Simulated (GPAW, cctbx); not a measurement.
## Reading charge transfer from structure factors

Ca3TlN, Pm-3m (no. 221), a = 4.9539 Å, b = 4.9539 Å, c = 4.9539 Å, α = 90.00°, β = 90.00°, γ = 90.00°.

| atom | mult. | x | y | z |
| --- | --- | --- | --- | --- |
| Tl1 | 1 | 0 | 0 | 0 |
| Ca1 | 3 | 0 | 1/2 | 1/2 |
| N1 | 1 | 1/2 | 1/2 | 1/2 |

The structure was built from the perovskite structure type, with a starting volume within about 10 % of a database entry's, and then relaxed; it need not be the stable form.

Absolute values of the static structure factors of the conventional cell from DFT (PBE, GPAW) against free spherical atoms, in electrons:

```
hkl  d (Å)  free atoms  crystal
010  4.954       53.17    52.67
011  3.503       62.98    63.39
111  2.860      110.96   110.66
020  2.477      115.92   116.31
021  2.216       48.96    48.64
121  2.022       55.81    55.67
022  1.752      101.60   101.64
122  1.651       45.88    45.93
030  1.651       45.88    45.93
031  1.567       51.28    51.22
```

**Question.** Which way does charge move, and which reflections show it best?

Project each element's phase sum on the total phase. |F| rises if density moves to atoms that scatter in phase and falls if it moves to atoms that scatter against it; the rule is for low angles, since changes of shape take over beyond. Where all elements are in phase the terms compete, and the compactness of the donor's and the acceptor's density matters too.

| hkl | Tl in phase | Ca in phase | N in phase | change (e) | (%) |
| --- | --- | --- | --- | --- | --- |
| 010 | +1.0 | -1.0 | -1.0 | -0.51 | -1.0 |
| 011 | +1.0 | -1.0 | +1.0 | +0.41 | +0.7 |
| 111 | +1.0 | +3.0 | -1.0 | -0.30 | -0.3 |
| 020 | +1.0 | +3.0 | +1.0 | +0.38 | +0.3 |
| 021 | +1.0 | -1.0 | -1.0 | -0.32 | -0.7 |
| 121 | +1.0 | -1.0 | +1.0 | -0.14 | -0.3 |
| 022 | +1.0 | +3.0 | +1.0 | +0.04 | 0.0 |
| 122 | +1.0 | -1.0 | -1.0 | +0.05 | +0.1 |

Low-angle reflections that set elements apart and change by more than 0.05 e: 010, 011, 111, 021 and 121. The signs fit a gain of density on Tl and N and a loss on Ca, apart from 121. The best witness is 010, -1.0 %, where N enters with -1.0. The real-space density agrees: Voronoi charges Tl -0.07, Ca +0.23, N -0.63 e. The shortest bond, Ca–N, has Δρ = +0.04 e/Å³ at its midpoint, low for a shared bond; with the charge transfer this is a polar contact.

Wall times of the underlying runs (Ca3TlN), on shared hosts:

| program | run | level | atoms | k-mesh | cutoff | hardware | wall time |
| --- | --- | --- | --- | --- | --- | --- | --- |
| GPAW | relaxation | PBE | 5 | 4×4×4 | 900 eV | 4 MPI ranks of Arm Neoverse V1 | 61 s |
| GPAW | SCF and density | PBE | 5 | 5×5×5 | 550 eV | 4 MPI ranks of Arm Neoverse V1 | 15 s |
| cctbx | structure factors | – | – | – | – | 1 thread of Arm Neoverse V1 | 0.4 s |

Each time is that of one step. Some steps read the files of earlier runs, which need not all be listed here.

[Outputs are excerpts: Python notices, other lines and further rows are left out; steps that failed or that the build refused (PBEsol, TPSS) are not shown.]

[Logs are printed without paths, hosts, clocks, repeated set-up lines and the standing remarks that a program may print on its own settings, such as how far it seeks lower states.]
